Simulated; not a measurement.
# Interface layers in NbN/Be2C/NbN, part 6 of 6

What does a monolayer at the interface do to tunnelling in NbN/Be2C/NbN? Both electrodes are NbN rock salt(111); the barrier is Be2C fluorite(111) (whole trilayers). In the first transport cell, after relaxation, the nearest pair of electrode and barrier is Nb–Be at 2.69 Å, at a slant, at the lower face and Nb–Be at 2.69 Å, at a slant, at the upper one. Added layers are forced onto the same net, whatever their own spacing. All share a net of side 3.062 Å, which strains the lower electrode by -2.0 % and the barrier by +0.0 %, against typed lattice constants near PBE's. The first steps treat the bulk electrodes alone.

PBE DFT, plane waves, PAW files (the session's first sound run).

So far, transmission at the Fermi level (a spin, zone mean): step 4 (the open system: T(E), inserted clean, atomic planes in the barrier 9) 0.230; step 5 (conductance, inserted clean, atomic planes in the barrier 9) 0.192; step 7 (transmission over a wide range of energy, inserted 1 monolayer of Zn at the …) 0.136; step 8 (conductance on a fine mesh, inserted 1 monolayer of Zn at the left face, gap …) 0.123.

**9. Relaxing the interfaces, 19 atoms, inserted 2 monolayer of W at the left face**

This step: PBE DFT, plane waves, PAW files.

System of this step: NbN/2 monolayer of W/Be2C/NbN. The cell holds 19 atoms: 4 N, 4 Nb, 2 W, 6 Be and 3 C. Its edges and angles: a = 3.062 Å, b = 3.062 Å, c = 39.749 Å, α = 90.0°, β = 90.0°, γ = 120.0°. Vacuum lies along c.

The new interface needs a relaxation of its own, since bond lengths at the faces set the dipole and the overlap. A short slab in vacuum serves: only the barrier and the layers next to it are taken over, and later cells can add or drop layers in the barrier's middle. The dipole correction removes the field that unlike faces would set up across the vacuum.

input.yaml reads:

```yaml
crystal:
  lattice:
    - [3.062, 0.0, 0.0]
    - [-1.531, 2.6517697864, 0.0]
    - [0.0, 0.0, 39.7491822979]
  atoms:
    - { symbol: "N", position: [0.0, 0.0, 0.2012620018] }
    - { symbol: Nb, position: [0.33333333, 0.66666667, 0.2338177803] }
    - { symbol: "N", position: [0.66666667, 0.33333333, 0.2663735589] }
    - { symbol: Nb, position: [0.0, 0.0, 0.2989293374] }
    - { symbol: W, position: [0.33333333, 0.66666667, 0.3693297792] }
    - { symbol: W, position: [0.66666667, 0.33333333, 0.428017779] }
    - { symbol: Be, position: [0.66666667, 0.33333333, 0.4941826621] }
    - { symbol: C, position: [0.0, 0.0, 0.5099049764] }
    - { symbol: Be, position: [0.33333333, 0.66666667, 0.5256272908] }
    - { symbol: Be, position: [0.0, 0.0, 0.5570719195] }
    - { symbol: C, position: [0.33333333, 0.66666667, 0.5727942339] }
    - { symbol: Be, position: [0.66666667, 0.33333333, 0.5885165483] }
    - { symbol: Be, position: [0.33333333, 0.66666667, 0.619961177] }
    - { symbol: C, position: [0.66666667, 0.33333333, 0.6356834914] }
    - { symbol: Be, position: [0.0, 0.0, 0.6514058057] }
    - { symbol: Nb, position: [0.33333333, 0.66666667, 0.7010706626] }
    - { symbol: "N", position: [0.66666667, 0.33333333, 0.7336264411] }
    - { symbol: Nb, position: [0.0, 0.0, 0.7661822197] }
    - { symbol: "N", position: [0.33333333, 0.66666667, 0.7987379982] }
kpoints:
  mp_grid: { grid: [8, 8, 1] }
scf:
  occupations: { method: fermi_dirac, width: 0.1 }
  max_iter: 150
hamiltonian:
  xc: pbe
efield:
  axis: 3
  dipole_correction: true
relax:
  f_tol: 0.04
  max_steps: 60
output:
  forces: true
```

Launch:

```sh
$ dft run input.yaml --threads 4 --pin off --max-ram 10240MiB --backend cpu --events-out ev --progress --plain --runs-dir out
```

Numbers of over 12 decimals in the logs are rounded to 6 here.

Log:

```text
[...]
Crystal: 19 atoms, lattice volume = 322.752 Å³
Basis set: ecut = 420 eV, 6265 PW (Γ), exchange–correlation on 48×48×540 points (8 copies of the dense FFT grid, shifted against one another)
Bands: 81, of which v1, the nominal top of the filled ones, is band 62 counted from 1 (61 counted from 0)
Symmetry: 6 space group operations
[...]
- { symbol: Be, position: [0.666667, 0.333333, 0.586070] }
    - { symbol: Be, position: [0.333333, 0.666667, 0.619310] }
    - { symbol: C, position: [0.666667, 0.333333, 0.634422] }
[...]
- { symbol: Nb, position: [0.333333, 0.666667, 0.699621] }
    - { symbol: N, position: [0.666667, 0.333333, 0.731682] }
[...]
- { symbol: N, position: [0.333333, 0.666667, 0.789872] }
[key lines of the parts left out:]
SCF converged after 8 iterations
Free energy (F): -41827.888331 eV
Fermi energy:    6.768730 eV
Dipole field:    D = -0.006324 V/Å  (p = -0.011281 e·Å, saw-weighted, corrected)
Work function:   Φ+ = 5.9380 eV   Φ− = 5.6865 eV
```

The job ended after 56 s (4 threads of Arm Neoverse V1, shared host; peak memory 1 GiB).

Relaxation path:

| step | energy less that of the first step (eV) | largest force component (eV/Å) |
| --- | --- | --- |
| 1 | 0.0000 | 4.6967 |
| 2 | -2.0553 | 1.4919 |
| 3 | -2.5400 | 1.5775 |
| 4 | -2.9127 | 1.1460 |
| 5 | -2.8719 | 2.5784 |
| 6 | -3.0137 | 0.5806 |
| 7 | -3.0574 | 0.3681 |
| 8 | -3.0712 | 0.0775 |
| 9 | -3.0724 | 0.0201 |

Relaxation step 5 was tried and not accepted.

Forces are held to the 6 operations that the run works with; a distortion that breaks them can't arise in this run.

The atoms that moved most (Å):

| atom | dx | dy | dz | length |
| --- | --- | --- | --- | --- |
| N1 | 0.000 | 0.000 | 0.661 | 0.661 |
| W6 | 0.000 | 0.000 | -0.549 | 0.549 |
| N3 | 0.000 | 0.000 | 0.391 | 0.391 |
| Nb4 | 0.000 | 0.000 | 0.375 | 0.375 |
| N19 | 0.000 | 0.000 | -0.352 | 0.352 |
| Nb2 | 0.000 | 0.000 | 0.307 | 0.307 |
| Be9 | 0.000 | 0.000 | -0.131 | 0.131 |
| Be12 | 0.000 | 0.000 | -0.097 | 0.097 |

Final coordinates:

```cif
data_structure
_symmetry_space_group_name_H-M 'P 1'
_symmetry_Int_Tables_number 1
_cell_length_a 3.0620
_cell_length_b 3.0620
_cell_length_c 39.7492
_cell_angle_alpha 90.000
_cell_angle_beta 90.000
_cell_angle_gamma 120.000
_cell_volume 322.75
loop_
_atom_site_label
_atom_site_type_symbol
_atom_site_fract_x
_atom_site_fract_y
_atom_site_fract_z
_atom_site_occupancy
N1 N 0.00000 0.00000 0.21789 1
Nb2 Nb 0.33333 0.66667 0.24154 1
N3 N 0.66667 0.33333 0.27622 1
Nb4 Nb 0.00000 0.00000 0.30837 1
W5 W 0.33333 0.66667 0.36761 1
W6 W 0.66667 0.33333 0.41420 1
Be7 Be 0.66667 0.33333 0.49405 1
C8 C 0.00000 0.00000 0.50758 1
Be9 Be 0.33333 0.66667 0.52233 1
Be10 Be 0.00000 0.00000 0.55538 1
C11 C 0.33333 0.66667 0.57122 1
Be12 Be 0.66667 0.33333 0.58607 1
Be13 Be 0.33333 0.66667 0.61931 1
C14 C 0.66667 0.33333 0.63442 1
Be15 Be 0.00000 0.00000 0.64901 1
Nb16 Nb 0.33333 0.66667 0.69962 1
N17 N 0.66667 0.33333 0.73168 1
Nb18 Nb 0.00000 0.00000 0.76611 1
N19 N 0.33333 0.66667 0.78987 1
```

The largest force component on a free atom ends at 0.020 eV/Å. The work functions of the outer faces are 5.69 and 5.94 eV.

**10. T(E) of the junction, inserted 2 monolayer of W at the left face, gap between the electrodes 15.55 Å**

This step: PBE DFT, plane waves, PAW files; ballistic transmission by layer matching between semi-infinite leads.

System of this step: NbN/2 monolayer of W/Be2C/NbN. The cell holds 41 atoms: 16 Nb, 14 N, 2 W, 6 Be and 3 C. Its edges and angles: a = 3.062 Å, b = 3.062 Å, c = 66.160 Å, α = 90.0°, β = 90.0°, γ = 120.0°. Regions: left electrode, 15 atoms (8 Nb and 7 N); barrier, 11 atoms (2 W, 6 Be and 3 C); right electrode, 15 atoms (8 Nb and 7 N). Vacuum lies along c.

A wide window again for the changed junction, to set beside the clean one.

input.yaml reads:

```yaml
crystal:
  lattice:
    - [3.062, 0.0, 0.0]
    - [-1.531, 2.6517697864, 0.0]
    - [0.0, 0.0, 66.1603610738]
  atoms:
    - { symbol: Nb, position: [0.33333333, 0.66666667, 0.1058035338] }
    - { symbol: "N", position: [0.66666667, 0.33333333, 0.1256016467] }
    - { symbol: Nb, position: [0.0, 0.0, 0.1453997596] }
    - { symbol: "N", position: [0.33333333, 0.66666667, 0.1651978725] }
    - { symbol: Nb, position: [0.66666667, 0.33333333, 0.1849959854] }
    - { symbol: "N", position: [0.0, 0.0, 0.2047940983] }
    - { symbol: Nb, position: [0.33333333, 0.66666667, 0.2245922112] }
    - { symbol: "N", position: [0.66666667, 0.33333333, 0.244390324] }
    - { symbol: Nb, position: [0.0, 0.0, 0.2641884369] }
    - { symbol: "N", position: [0.33333333, 0.66666667, 0.2839865498] }
    - { symbol: Nb, position: [0.66666667, 0.33333333, 0.3037846627] }
    - { symbol: "N", position: [0.0, 0.0, 0.3235827756] }
    - { symbol: Nb, position: [0.33333333, 0.66666667, 0.3433808885] }
    - { symbol: "N", position: [0.66666667, 0.33333333, 0.3631790014] }
    - { symbol: Nb, position: [0.0, 0.0, 0.3824922417] }
    - { symbol: W, position: [0.33333333, 0.66666667, 0.418086294] }
    - { symbol: W, position: [0.66666667, 0.33333333, 0.4460799074] }
    - { symbol: Be, position: [0.66666667, 0.33333333, 0.4940531206] }
    - { symbol: C, position: [0.0, 0.0, 0.5021804545] }
    - { symbol: Be, position: [0.33333333, 0.66666667, 0.5110411741] }
    - { symbol: Be, position: [0.0, 0.0, 0.5308978016] }
    - { symbol: C, position: [0.33333333, 0.66666667, 0.5404167458] }
    - { symbol: Be, position: [0.66666667, 0.33333333, 0.549336988] }
    - { symbol: Be, position: [0.33333333, 0.66666667, 0.5693076162] }
    - { symbol: C, position: [0.66666667, 0.33333333, 0.5783867701] }
    - { symbol: Be, position: [0.0, 0.0, 0.5871496406] }
    - { symbol: Nb, position: [0.33333333, 0.66666667, 0.617558803] }
    - { symbol: "N", position: [0.66666667, 0.33333333, 0.6368209986] }
    - { symbol: Nb, position: [0.0, 0.0, 0.6566191115] }
    - { symbol: "N", position: [0.33333333, 0.66666667, 0.6764172244] }
    - { symbol: Nb, position: [0.66666667, 0.33333333, 0.6962153373] }
    - { symbol: "N", position: [0.0, 0.0, 0.7160134502] }
    - { symbol: Nb, position: [0.33333333, 0.66666667, 0.7358115631] }
    - { symbol: "N", position: [0.66666667, 0.33333333, 0.755609676] }
    - { symbol: Nb, position: [0.0, 0.0, 0.7754077888] }
    - { symbol: "N", position: [0.33333333, 0.66666667, 0.7952059017] }
    - { symbol: Nb, position: [0.66666667, 0.33333333, 0.8150040146] }
    - { symbol: "N", position: [0.0, 0.0, 0.8348021275] }
    - { symbol: Nb, position: [0.33333333, 0.66666667, 0.8546002404] }
    - { symbol: "N", position: [0.66666667, 0.33333333, 0.8743983533] }
    - { symbol: Nb, position: [0.0, 0.0, 0.8941964662] }
kpoints:
  mp_grid: { grid: [12, 12, 1] }
scf:
  occupations: { method: fermi_dirac, width: 0.1 }
  max_iter: 150
hamiltonian:
  xc: pbe
output:
  transmission:
    kmesh: [12, 12]
    e_range: [-3, 3]
    de: 0.1
    leads: [[6, 8], [33, 35]]
  dos: { projected: true, e_range: [-6, 5], de: 0.05 }
  write_potential: true
  write_density: true
  volumetric_format: npy
```

Log:

```text
[...]
Crystal: 41 atoms, lattice volume = 537.204 Å³
Basis set: ecut = 420 eV, 10421 PW (Γ)
Bands: 206, of which v1, the nominal top of the filled ones, is band 165 counted from 1 (164 counted from 0)
Symmetry: 6 space group operations
[...]
k-points: 19 of 144 (time reversal used)
[...]
--- Transmission ---
  basis      : 73 plane waves across, 66 finite elements along
  points     : 19, standing for a mesh of 12 x 12
[...]
channels       : 1.763889e0 a spin
[...]
slowest decay  : 0.0275 /Å at (0.3333, 0.3333)
[...]
channels       : 1.847222e0 a spin
[...]
slowest decay  : 0.0374 /Å at (0.3333, 0.3333)
  junction   : crystal 0 to crystal 1, 17.34 to 48.82 Å
    transmission   : 9.597210e-2 a spin
[...]
[key lines of the parts left out:]
SCF converged after 9 iterations
Free energy (F): -100314.161040 eV
Fermi energy:    14.097665 eV
```

Elapsed: 3.6 min, on 4 threads; peak memory 3.9 GiB.

At the Fermi level the transmission is 0.096, as a zone mean for one spin on this coarse mesh. In the worse lead the potential repeats within 15 meV, which the program lets pass.

**11. Conductance, inserted 2 monolayer of W at the left face, gap between the electrodes 15.55 Å**

The conductance of the changed junction, on the mesh and energies of the first conductance run.

Edit input.yaml of step 10 so:

```diff
@@ -56,9 +56,5 @@
   transmission:
-    kmesh: [12, 12]
-    e_range: [-3, 3]
-    de: 0.1
+    kmesh: [30, 30]
+    e_range: [-0.26, 0.27]
+    de: 0.0375
     leads: [[6, 8], [33, 35]]
-  dos: { projected: true, e_range: [-6, 5], de: 0.05 }
-  write_potential: true
-  write_density: true
-  volumetric_format: npy
```

Log:

```text
[...]
Crystal: 41 atoms, lattice volume = 537.204 Å³
Basis set: ecut = 420 eV, 10421 PW (Γ)
Bands: 206, of which v1, the nominal top of the filled ones, is band 165 counted from 1 (164 counted from 0)
Symmetry: 6 space group operations
[...]
k-points: 19 of 144 (time reversal used)
[...]
channels       : 1.648889e0 a spin
[...]
slowest decay  : 0.0058 /Å at (0.2000, 0.2000)
[...]
filled         : 21.3 meV under the level at which it is neutral
    channels       : 1.695556e0 a spin
[...]
slowest decay  : 0.0398 /Å at (0.3333, 0.3333)
  junction   : crystal 0 to crystal 1, 17.34 to 48.82 Å
    transmission   : 1.102166e-1 a spin
[...]
resistance     : 9.7133e-3 Ω µm² beyond half of each lead's own
[key lines of the parts left out:]
SCF converged after 9 iterations
Free energy (F): -100314.161040 eV
Fermi energy:    14.097665 eV
```

It took 4.2 min on 4 threads; peak memory 3.3 GiB; 16 min of CPU time.

G = 9.7e13 S/m² (1/G = 0.0103 Ω µm²), 0.53 times the clean junction. The largest error estimate is 16 %, from the leads' potential steps. In the worse lead the potential repeats within 15 meV, which the program lets pass, though it still puts 16 % of error on the junction's conductance through them.

**12. The runs side by side**

This step: Conductance with and without an inserted layer.

No new run: the results side by side.

Ladder, by row:

| level | run | G (S/m²) | resistance beyond half of each lead's own (Ω µm²) | core seconds |
| --- | --- | --- | --- | --- |
| clean | converged | 1.82e14 | 0.004864 | 526.3 |
| 1 monolayer of Zn at the left face | converged | 1.16e14 | 0.008001 | 883 |
| 2 monolayer of W at the left face | converged | 9.68e13 | 0.009713 | 938.1 |

**13. The same cell, other settings**

This step: PBE DFT, plane waves, PAW files; ballistic transmission by layer matching between semi-infinite leads; changed: output.transmission.kpoints = null, output.transmission.kmesh = [8, 8, 1].

System of this step: NbN/Be2C/NbN. The cell holds 39 atoms: 16 Nb, 14 N, 6 Be and 3 C. Its edges and angles: a = 3.062 Å, b = 3.062 Å, c = 60.886 Å, α = 90.0°, β = 90.0°, γ = 120.0°. Regions: left electrode, 15 atoms (8 Nb and 7 N); barrier, 9 atoms (6 Be and 3 C); right electrode, 15 atoms (8 Nb and 7 N). Vacuum lies along c.

This run repeats an earlier one, its twin (the spectrum run, 9 atomic planes between the electrodes, clean), with one setting changed (output.transmission.kmesh; files written aside). The setting was drawn as a possible misstep, on purpose. Where the input is shown as a difference, that is against the step before, not the twin.

input.yaml reads:

```yaml
crystal:
  lattice:
    - [3.062, 0.0, 0.0]
    - [-1.531, 2.6517697864, 0.0]
    - [0.0, 0.0, 60.8863814225]
  atoms:
    - { symbol: Nb, position: [0.33333333, 0.66666667, 0.1149682382] }
    - { symbol: "N", position: [0.66666667, 0.33333333, 0.136481264] }
    - { symbol: Nb, position: [0.0, 0.0, 0.1579942899] }
    - { symbol: "N", position: [0.33333333, 0.66666667, 0.1795073157] }
    - { symbol: Nb, position: [0.66666667, 0.33333333, 0.2010203416] }
    - { symbol: "N", position: [0.0, 0.0, 0.2225333674] }
    - { symbol: Nb, position: [0.33333333, 0.66666667, 0.2440463933] }
    - { symbol: "N", position: [0.66666667, 0.33333333, 0.2655594191] }
    - { symbol: Nb, position: [0.0, 0.0, 0.287072445] }
    - { symbol: "N", position: [0.33333333, 0.66666667, 0.3085854708] }
    - { symbol: Nb, position: [0.66666667, 0.33333333, 0.3300984967] }
    - { symbol: "N", position: [0.0, 0.0, 0.3516115225] }
    - { symbol: Nb, position: [0.33333333, 0.66666667, 0.3731245484] }
    - { symbol: "N", position: [0.66666667, 0.33333333, 0.3946375742] }
    - { symbol: Nb, position: [0.0, 0.0, 0.4156094159] }
    - { symbol: Be, position: [0.33333333, 0.66666667, 0.4488805983] }
    - { symbol: C, position: [0.66666667, 0.33333333, 0.458703194] }
    - { symbol: Be, position: [0.0, 0.0, 0.4682702556] }
    - { symbol: Be, position: [0.66666667, 0.33333333, 0.489972957] }
    - { symbol: C, position: [0.0, 0.0, 0.5000000286] }
    - { symbol: Be, position: [0.33333333, 0.66666667, 0.5100271067] }
    - { symbol: Be, position: [0.0, 0.0, 0.5317298109] }
    - { symbol: C, position: [0.33333333, 0.66666667, 0.5412968656] }
    - { symbol: Be, position: [0.66666667, 0.33333333, 0.5511194664] }
    - { symbol: Nb, position: [0.0, 0.0, 0.5843906209] }
    - { symbol: "N", position: [0.33333333, 0.66666667, 0.6053624258] }
    - { symbol: Nb, position: [0.66666667, 0.33333333, 0.6268754516] }
    - { symbol: "N", position: [0.0, 0.0, 0.6483884775] }
    - { symbol: Nb, position: [0.33333333, 0.66666667, 0.6699015033] }
    - { symbol: "N", position: [0.66666667, 0.33333333, 0.6914145292] }
    - { symbol: Nb, position: [0.0, 0.0, 0.712927555] }
    - { symbol: "N", position: [0.33333333, 0.66666667, 0.7344405809] }
    - { symbol: Nb, position: [0.66666667, 0.33333333, 0.7559536067] }
    - { symbol: "N", position: [0.0, 0.0, 0.7774666326] }
    - { symbol: Nb, position: [0.33333333, 0.66666667, 0.7989796584] }
    - { symbol: "N", position: [0.66666667, 0.33333333, 0.8204926843] }
    - { symbol: Nb, position: [0.0, 0.0, 0.8420057101] }
    - { symbol: "N", position: [0.33333333, 0.66666667, 0.863518736] }
    - { symbol: Nb, position: [0.66666667, 0.33333333, 0.8850317618] }
kpoints:
  mp_grid: { grid: [12, 12, 1] }
scf:
  occupations: { method: fermi_dirac, width: 0.1 }
  max_iter: 150
hamiltonian:
  xc: pbe
output:
  transmission:
    kmesh: [8, 8, 1]
    e_range: [-2, 3]
    de: 0.1
    leads: [[6, 8], [31, 33]]
  dos: { projected: true, e_range: [-6, 5], de: 0.05 }
  write_potential: true
  write_density: true
  volumetric_format: npy
```

Log:

```text
Error: YAML parse error: error: line 55 column 5: invalid length 3, expected a tuple of size 2
  --> <input>:55:5
   |
53 | output:
54 |   transmission:
55 |     kmesh: [8, 8, 1]
   |     ^ invalid length 3, expected a tuple of size 2
56 |     e_range: [-2, 3]
57 |     de: 0.1
   |
```

It took 0.02 s on 4 threads; peak memory 0.027 GiB.

The input was rejected at the start.

The program's message: “Error: YAML parse error: error: line 55 column 5: invalid length 3, expected a tuple of size 2”

The change that led to it: output.transmission.kmesh = [8, 8, 1].

**14. What came out**

```yaml
conductance_clean: 1.8e14 S/m²
conductance_1_monolayer_of_zn_at_the_left_face: 1.2e14 S/m²
conductance_2_monolayer_of_w_at_the_left_face: 9.7e13 S/m²
```

In words: With 1 monolayer of Zn at the left face the conductance is 0.64 times that of the clean junction. With 2 monolayer of W at the left face the conductance is 0.53 times that of the clean junction. The program's largest error estimate on these conductances is 16 %, from the leads' potential steps. No spin-orbit coupling, phonons, disorder or image charges enter; the interfaces are ordered, one cell wide and lattice-matched by strain. Semilocal gaps are too small, which can bring a band edge of the barrier nearer to the Fermi level than it is.

[Logs are printed without paths, hosts, clocks, repeated set-up lines and the standing remarks that a program may print on its own settings, such as how far it seeks lower states.]

[Hosts, paths, dates, database ids (printed as entryN), source tags and the programs' standing remarks are cut or masked in the printed files.]
